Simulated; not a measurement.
# Photoemission of amorphous ZrO2, part 4 of 6

How wide do site differences make the core lines of amorphous ZrO2?

DFT, r2SCAN, plane-wave PAW, default files, scalar-relativistic.

So far. Step 4 (Dynamics at 1925 K): Beyond half the shortest lattice vector, 3.7 Å, g(r) counts periodic images.

### 5. Dynamics at 300 K

A short run with the thermostat set to 300 K, starting from rest and too brief to equilibrate, lets it settle further; the cutoff and mesh are cut down, since only a plausible structure is wanted.

The input, input.yaml:

```yaml
crystal:
  lattice:
    - [7.327931251, 0.0, 0.0]
    - [0.0, 7.327931251, 0.0]
    - [0.0, 0.0, 7.327931251]
  atoms:
    - { symbol: Zr, position: [0.9790296347, 0.8476682189, 0.7842992413] }
    - { symbol: Zr, position: [0.5439848657, 1.0447521749, 0.5141299627] }
    - { symbol: Zr, position: [0.5808117047, 0.5890682267, 0.920057266] }
    - { symbol: Zr, position: [0.2931815601, 0.3679790612, 0.6865499245] }
    - { symbol: Zr, position: [0.8862360278, 0.3980229071, 0.5559878541] }
    - { symbol: Zr, position: [0.0281088841, 0.9452013486, 0.2979903659] }
    - { symbol: Zr, position: [0.9451071031, 0.3499783376, -0.0128261981] }
    - { symbol: Zr, position: [0.6185956467, 0.6580111201, 0.4090266575] }
    - { symbol: Zr, position: [0.26648959, 0.4386038205, 0.2553338831] }
    - { symbol: Zr, position: [0.5651155962, 0.0549415962, -0.0260792922] }
    - { symbol: O, position: [0.2356341749, 0.3030657717, 1.0264668988] }
    - { symbol: O, position: [-0.0419486842, 0.2270105687, 0.7481788598] }
    - { symbol: O, position: [0.7871193919, 0.6586524114, 0.5965403845] }
    - { symbol: O, position: [-0.2637226658, 0.2289970207, 0.432477893] }
    - { symbol: O, position: [0.8267386397, 0.6388476753, 0.9635410034] }
    - { symbol: O, position: [0.384789191, 1.2039706227, 0.3920708348] }
    - { symbol: O, position: [0.1587653329, 0.4830446516, 0.487773345] }
    - { symbol: O, position: [0.7395353893, -0.114507248, 0.3073239509] }
    - { symbol: O, position: [0.9177721945, 0.0438155625, 0.0602507642] }
    - { symbol: O, position: [1.1850742765, 0.707620785, 0.2065919259] }
    - { symbol: O, position: [0.3848954534, 0.7805877718, 0.5089058448] }
    - { symbol: O, position: [0.1106014068, 0.6373175262, -0.171689272] }
    - { symbol: O, position: [0.735825702, 0.016731323, 0.7814884599] }
    - { symbol: O, position: [0.5209772151, 0.4307945112, 0.632761089] }
    - { symbol: O, position: [0.3470228397, 1.1045353797, 0.7366118047] }
    - { symbol: O, position: [0.6362826736, 0.3278438155, -0.0282420879] }
    - { symbol: O, position: [0.4829511651, 0.8389793909, 1.0562768171] }
    - { symbol: O, position: [0.9330949893, 0.3981740526, 0.2687551554] }
    - { symbol: O, position: [1.0458149415, 0.9581940627, 0.5533548365] }
    - { symbol: O, position: [0.5132485389, 0.5371712784, 0.1871363191] }
kpoints:
  mp_grid: { grid: [1, 1, 1] }
scf:
  occupations: { method: fermi_dirac, width: 0.1 }
  n_extra_bands: 21
hamiltonian:
  xc: r2scan
  pseudopotentials: { kind: paw }
output:
  forces: true
basis:
  ecutwfc: 320
md:
  timestep: 1.5
  n_steps: 80
  ensemble: nvt_langevin
  temperature: 300
  seed: 0
```

Launch:

```console
$ dft run input.yaml --threads 8 --pin off --max-ram 40960MiB --backend cuda --events-out ev --progress --plain --runs-dir out
```

Numbers of over 12 decimals in the logs are rounded to 6 here.

Log:

```text
[...]
Crystal: 30 atoms, lattice volume = 393.499 Å³
Basis set: ecut = 320 eV, 5137 PW (Γ), exchange–correlation on 180×180×180 points (64 copies of the dense FFT grid, shifted against one another)
Bands: 141, of which v1, the nominal top of the filled ones, is band 120 counted from 1 (119 counted from 0)
Symmetry: 1 space group operations
k-points: 1
[...]
SCF iter   1: F=—  HF=-53353.220609 eV  |F-HF|=—  |Δ(HF+E_count)|=         —  Δρ=1.73e-2  dr2=1.12e0  dr2_τ=2.06e0  ethr=1.77e-3  ⟨swp⟩=5.0  Hψ=494  notcnv=0
[...]
SCF iter   2: F=—  HF=-53353.738345 eV  |F-HF|=—  |Δ(HF+E_count)|=   5.18e-1  Δρ=9.91e-3  dr2=1.37e-1  dr2_τ=5.28e-2  ethr=4.67e-4  ⟨swp⟩=2.0  Hψ=241  notcnv=0  defer=7
[...]
SCF iter  11: F=-53353.736021 eV  HF=-53353.736021 eV  |F-HF|=6.82e-9  |Δ(HF+E_count)|=   2.11e-8  Δρ=1.98e-6  dr2=1.48e-8  dr2_τ=1.62e-9  ethr=1.25e-11  ⟨swp⟩=4.0  Hψ=402  notcnv=0
SCF 1 converged in 11 iterations: F = -53353.736021 eV  dr2 = 1.48e-8
[...]
md step     0: t =     0.00 fs  T =     0.0 K  F+E_penalty+E_count = -53353.73602107 eV  E_kin = 0.000000 eV  (11 SCF iters)
[...]
SCF 2 converged in 7 iterations: F = -53353.887771 eV  dr2 = 1.33e-8
[...]
SCF 4 converged in 9 iterations: F = -53354.961836 eV  dr2 = 4.57e-9
[...]
SCF 6 converged in 6 iterations: F = -53356.593035 eV  dr2 = 1.77e-8
[...]
SCF 8 converged in 7 iterations: F = -53358.198867 eV  dr2 = 4.41e-9
[...]
SCF 10 converged in 7 iterations: F = -53359.403944 eV  dr2 = 3.17e-9
[...]
SCF 12 converged in 7 iterations: F = -53360.080621 eV  dr2 = 1.81e-9
[...]
SCF 14 converged in 7 iterations: F = -53360.201067 eV  dr2 = 2.20e-9
[...]
SCF 16 converged in 7 iterations: F = -53359.897556 eV  dr2 = 3.62e-9
[...]
SCF 18 converged in 7 iterations: F = -53359.457351 eV  dr2 = 1.94e-9
[...]
SCF 20 converged in 7 iterations: F = -53359.258419 eV  dr2 = 1.50e-9
[...]
SCF 22 converged in 7 iterations: F = -53359.405827 eV  dr2 = 3.21e-9
[...]
SCF 24 converged in 7 iterations: F = -53359.590095 eV  dr2 = 4.89e-9
[...]
SCF 26 converged in 7 iterations: F = -53359.591497 eV  dr2 = 1.94e-9
[...]
SCF 28 converged in 6 iterations: F = -53359.455814 eV  dr2 = 1.85e-8
[...]
SCF 30 converged in 6 iterations: F = -53359.398189 eV  dr2 = 2.55e-8
[...]
SCF 32 converged in 7 iterations: F = -53359.573245 eV  dr2 = 1.78e-9
[...]
SCF 34 converged in 6 iterations: F = -53359.937171 eV  dr2 = 2.95e-8
md step    33: t =    49.50 fs  T =   942.5 K  F+E_penalty+E_count = -53359.93717071 eV  E_kin = 3.654709 eV  (6 SCF iters)
[...]
SCF 35 converged in 6 iterations: F = -53360.141471 eV  dr2 = 1.87e-8
md step    34: t =    51.00 fs  T =   995.8 K  F+E_penalty+E_count = -53360.14147094 eV  E_kin = 3.861436 eV  (6 SCF iters)
[... from here on, the SCF cycles and remarks between the steps are left out ...]
md step    35: t =    52.50 fs  T =  1049.6 K  F+E_penalty+E_count = -53360.32378382 eV  E_kin = 4.070296 eV  (6 SCF iters)
md step    36: t =    54.00 fs  T =  1061.1 K  F+E_penalty+E_count = -53360.46058917 eV  E_kin = 4.114706 eV  (6 SCF iters)
md step    37: t =    55.50 fs  T =  1081.0 K  F+E_penalty+E_count = -53360.53739982 eV  E_kin = 4.191732 eV  (6 SCF iters)
md step    38: t =    57.00 fs  T =  1054.9 K  F+E_penalty+E_count = -53360.54723009 eV  E_kin = 4.090662 eV  (7 SCF iters)
md step    39: t =    58.50 fs  T =   995.9 K  F+E_penalty+E_count = -53360.49483792 eV  E_kin = 3.862079 eV  (6 SCF iters)
md step    40: t =    60.00 fs  T =   980.1 K  F+E_penalty+E_count = -53360.39433056 eV  E_kin = 3.800585 eV  (9 SCF iters)
md step    41: t =    61.50 fs  T =   925.1 K  F+E_penalty+E_count = -53360.26333279 eV  E_kin = 3.587379 eV  (6 SCF iters)
md step    42: t =    63.00 fs  T =   868.1 K  F+E_penalty+E_count = -53360.13485736 eV  E_kin = 3.366349 eV  (6 SCF iters)
md step    43: t =    64.50 fs  T =   835.2 K  F+E_penalty+E_count = -53360.04202607 eV  E_kin = 3.238546 eV  (6 SCF iters)
md step    44: t =    66.00 fs  T =   812.1 K  F+E_penalty+E_count = -53360.01686521 eV  E_kin = 3.149219 eV  (7 SCF iters)
md step    45: t =    67.50 fs  T =   802.6 K  F+E_penalty+E_count = -53360.07901382 eV  E_kin = 3.112380 eV  (6 SCF iters)
md step    46: t =    69.00 fs  T =   819.1 K  F+E_penalty+E_count = -53360.22283523 eV  E_kin = 3.176485 eV  (6 SCF iters)
md step    47: t =    70.50 fs  T =   850.0 K  F+E_penalty+E_count = -53360.44340863 eV  E_kin = 3.296244 eV  (6 SCF iters)
md step    48: t =    72.00 fs  T =   936.9 K  F+E_penalty+E_count = -53360.71878934 eV  E_kin = 3.633085 eV  (6 SCF iters)
md step    49: t =    73.50 fs  T =   965.9 K  F+E_penalty+E_count = -53361.00035343 eV  E_kin = 3.745606 eV  (6 SCF iters)
md step    50: t =    75.00 fs  T =  1032.9 K  F+E_penalty+E_count = -53361.26179132 eV  E_kin = 4.005237 eV  (9 SCF iters)
md step    51: t =    76.50 fs  T =  1093.3 K  F+E_penalty+E_count = -53361.47202065 eV  E_kin = 4.239618 eV  (6 SCF iters)
md step    52: t =    78.00 fs  T =  1102.7 K  F+E_penalty+E_count = -53361.60657118 eV  E_kin = 4.275992 eV  (6 SCF iters)
md step    53: t =    79.50 fs  T =  1083.6 K  F+E_penalty+E_count = -53361.66421490 eV  E_kin = 4.201982 eV  (7 SCF iters)
md step    54: t =    81.00 fs  T =  1072.6 K  F+E_penalty+E_count = -53361.64993761 eV  E_kin = 4.159254 eV  (6 SCF iters)
[...]
SCF iter   1: F=—  HF=-53361.590124 eV  |F-HF|=—  |Δ(HF+E_count)|=         —  Δρ=2.31e-4  dr2=1.68e-4  dr2_τ=1.90e-3  ethr=6.23e-7  ⟨swp⟩=3.0  Hψ=375  notcnv=0  defer=9
[...]
SCF iter   6: F=-53361.590766 eV  HF=-53361.590766 eV  |F-HF|=1.82e-8  |Δ(HF+E_count)|=   2.12e-8  Δρ=2.86e-6  dr2=2.82e-8  dr2_τ=4.38e-9  ethr=1.25e-11  ⟨swp⟩=4.0  Hψ=441  notcnv=0
SCF 56 converged in 6 iterations: F = -53361.590766 eV  dr2 = 2.82e-8
md step    55: t =    82.50 fs  T =  1052.6 K  F+E_penalty+E_count = -53361.59076646 eV  E_kin = 4.081658 eV  (6 SCF iters)
[...]
SCF iter   1: F=—  HF=-53361.525662 eV  |F-HF|=—  |Δ(HF+E_count)|=         —  Δρ=2.23e-4  dr2=1.53e-4  dr2_τ=1.84e-3  ethr=6.98e-7  ⟨swp⟩=4.0  Hψ=391  notcnv=0  defer=9
[...]
SCF iter   2: F=—  HF=-53361.525786 eV  |F-HF|=—  |Δ(HF+E_count)|=   1.24e-4  Δρ=1.04e-4  dr2=2.24e-5  dr2_τ=3.79e-6  ethr=6.39e-8  ⟨swp⟩=2.0  Hψ=250  notcnv=0  defer=9
SCF iter   3: F=—  HF=-53361.526310 eV  |F-HF|=—  |Δ(HF+E_count)|=   5.24e-4  Δρ=4.23e-5  dr2=5.42e-6  dr2_τ=1.04e-6  ethr=9.3
```

It took 15 s on 1 × NVIDIA GB200 with 8 threads of Arm Neoverse V2, shared host; peak memory 1 GiB.

The trajectory, sampled:

| time (fs) | T (K) | potential (meV/atom) |
| --- | --- | --- |
| 0.0 | 0 | 0.0 |
| 9.0 | 937 | -123.1 |
| 15.0 | 1496 | -202.5 |
| 24.0 | 1239 | -197.8 |
| 33.0 | 988 | -192.7 |
| 39.0 | 952 | -193.2 |
| 48.0 | 921 | -200.0 |
| 57.0 | 1055 | -227.0 |
| 63.0 | 868 | -213.3 |
| 72.0 | 937 | -232.8 |
| 81.0 | 1073 | -263.8 |
| 87.0 | 915 | -258.1 |
| 96.0 | 962 | -280.9 |
| 105.0 | 810 | -279.4 |
| 111.0 | 740 | -273.7 |
| 120.0 | 684 | -274.1 |

Mean square displacement at the end: Zr 0.097 Å², O 0.39 Å².

Positions (Å) and forces (eV/Å) at 120.0 fs:

```xyz
30
Lattice="7.328 0.000 0.000 0.000 7.328 0.000 0.000 0.000 7.328" Properties=species:S:1:pos:R:3:forces:R:3 pbc="T T T"
Zr    7.392    5.950    5.787   -1.838    2.246   -2.677
Zr    3.652    7.732    3.670    1.935   -1.337    0.785
Zr    4.354    4.540    6.723   -0.540    1.221    0.340
Zr    2.084    3.011    5.394    0.470   -0.776   -0.816
Zr    6.634    2.672    3.682    0.170   -3.265    0.078
Zr    0.211    6.937    2.019   -1.145   -0.172    1.754
Zr    6.844    2.611   -0.065    2.700   -1.167   -0.457
Zr    4.534    4.934    2.784    0.596    1.717    1.326
Zr    1.884    3.320    1.907    2.504    0.998   -0.128
Zr    4.458    0.347   -0.352   -0.359   -1.438   -0.933
O     1.625    2.818    7.397    0.228   -0.585   -1.147
O     0.076    2.124    5.384    0.308    0.056    1.490
O     6.182    4.426    3.933   -0.444    3.052    0.254
O    -2.493    2.051    3.453   -0.448   -0.822    0.501
O     6.296    4.467    6.767    0.668    0.519    0.301
O     2.467    8.677    2.599   -2.334    0.866   -1.826
O     1.337    3.662    3.721   -0.885   -1.274    0.442
O     5.426   -0.520    2.402    0.125   -0.528   -0.165
O     6.891   -0.039   -0.075   -0.266    0.517    0.181
O     8.148    5.146    1.659   -0.093   -0.579   -0.899
O     2.892    5.765    3.229    0.709    1.226    0.147
O     1.570    4.907   -1.298    1.276    0.003    0.267
O     4.750   -0.910    5.527    1.632   -0.157   -0.456
O     3.829    3.986    4.967   -0.969   -1.329   -0.260
O     3.011    8.278    5.541   -0.188    1.439    0.604
O     5.043    2.251   -0.191   -2.974   -0.179   -1.088
O     3.796    6.102    7.862   -0.667    0.032    0.721
O     7.138    2.004    1.817    1.413    0.556    0.486
O     7.512    7.050    3.991    0.647   -0.626    0.632
O     4.045    3.706    1.351   -2.230   -0.218    0.543
```

From the last frames. Pair distribution g(r) against r; read off at these points:

| r (Å) | O–O | O–Zr | Zr–Zr |
| --- | --- | --- | --- |
| 0.03 | 0 | 0 | 0 |
| 0.16 | 0 | 0 | 0 |
| 0.29 | 0 | 0 | 0 |
| 0.42 | 0 | 0 | 0 |
| 0.61 | 0 | 0 | 0 |
| 0.74 | 0 | 0 | 0 |
| 0.87 | 0 | 0 | 0 |
| 0.99 | 0 | 0 | 0 |
| 1.12 | 0 | 0 | 0 |
| 1.25 | 0 | 0 | 0 |
| 1.38 | 0 | 0 | 0 |
| 1.51 | 0 | 0 | 0 |
| 1.70 | 0 | 0 | 0 |
| 1.83 | 0 | 0.914 | 0 |
| 1.96 | 0 | 8.62 | 0 |
| 2.08 | 0 | 3.16 | 0 |
| 2.21 | 0 | 0.998 | 0 |
| 2.34 | 0.334 | 0.502 | 0 |
| 2.47 | 0.751 | 0.651 | 0 |
| 2.66 | 2.37 | 0.603 | 0 |
| 2.79 | 2.71 | 0 | 0 |
| 2.92 | 2.04 | 0.430 | 0 |
| 2.98 | 2.47 | 0.446 | 0.275 |
| 3.05 | 1.94 | 0.296 | 1.45 |
| 3.17 | 1.33 | 0.394 | 4.61 |
| 3.30 | 1.29 | 0.644 | 0.560 |
| 3.43 | 1.22 | 0.467 | 1.35 |
| 3.56 | 1.18 | 1.23 | 1.25 |
| 3.62 | 1.05 | 0.721 | 1.58 |
| 3.75 | 0.521 | 0.846 | 2.17 |
| 3.88 | 0.446 | 1.32 | 2.76 |
| 4.01 | 0.741 | 1.03 | 0.608 |
| 4.14 | 0.464 | 1.27 | 0.428 |
| 4.26 | 0.420 | 1.06 | 1.48 |
| 4.39 | 0.617 | 1.47 | 0.443 |
| 4.46 | 0.984 | 1.81 | 0.492 |
| 4.52 | 0.702 | 1.51 | 0.717 |
| 4.71 | 0.728 | 1.06 | 0.989 |
| 4.84 | 1.08 | 1.24 | 1.56 |
| 4.97 | 1.22 | 1.00 | 0.346 |
| 5.10 | 1.48 | 0.693 | 0.611 |

Beyond half the shortest lattice vector, 3.7 Å, g(r) counts periodic images.

Numbers from this step:

```
free energy       : -53361.9600 eV
Fermi energy      : 10.55 eV
gap by band count : 3.565 eV
```

(Part 4 of 6 ends here.)

[Logs are printed without paths, hosts, clocks, repeated set-up lines and the standing remarks that a program may print on its own settings, such as how far it seeks lower states.]

[Hosts, paths, dates, database ids (printed as entryN), source tags and the programs' standing remarks are cut or masked in the printed files.]

[Maps of the electrostatic potential energy from the program leave out the sawtooth potential of an applied field or a dipole correction, so their vacuum need not be flat; work functions include it.]
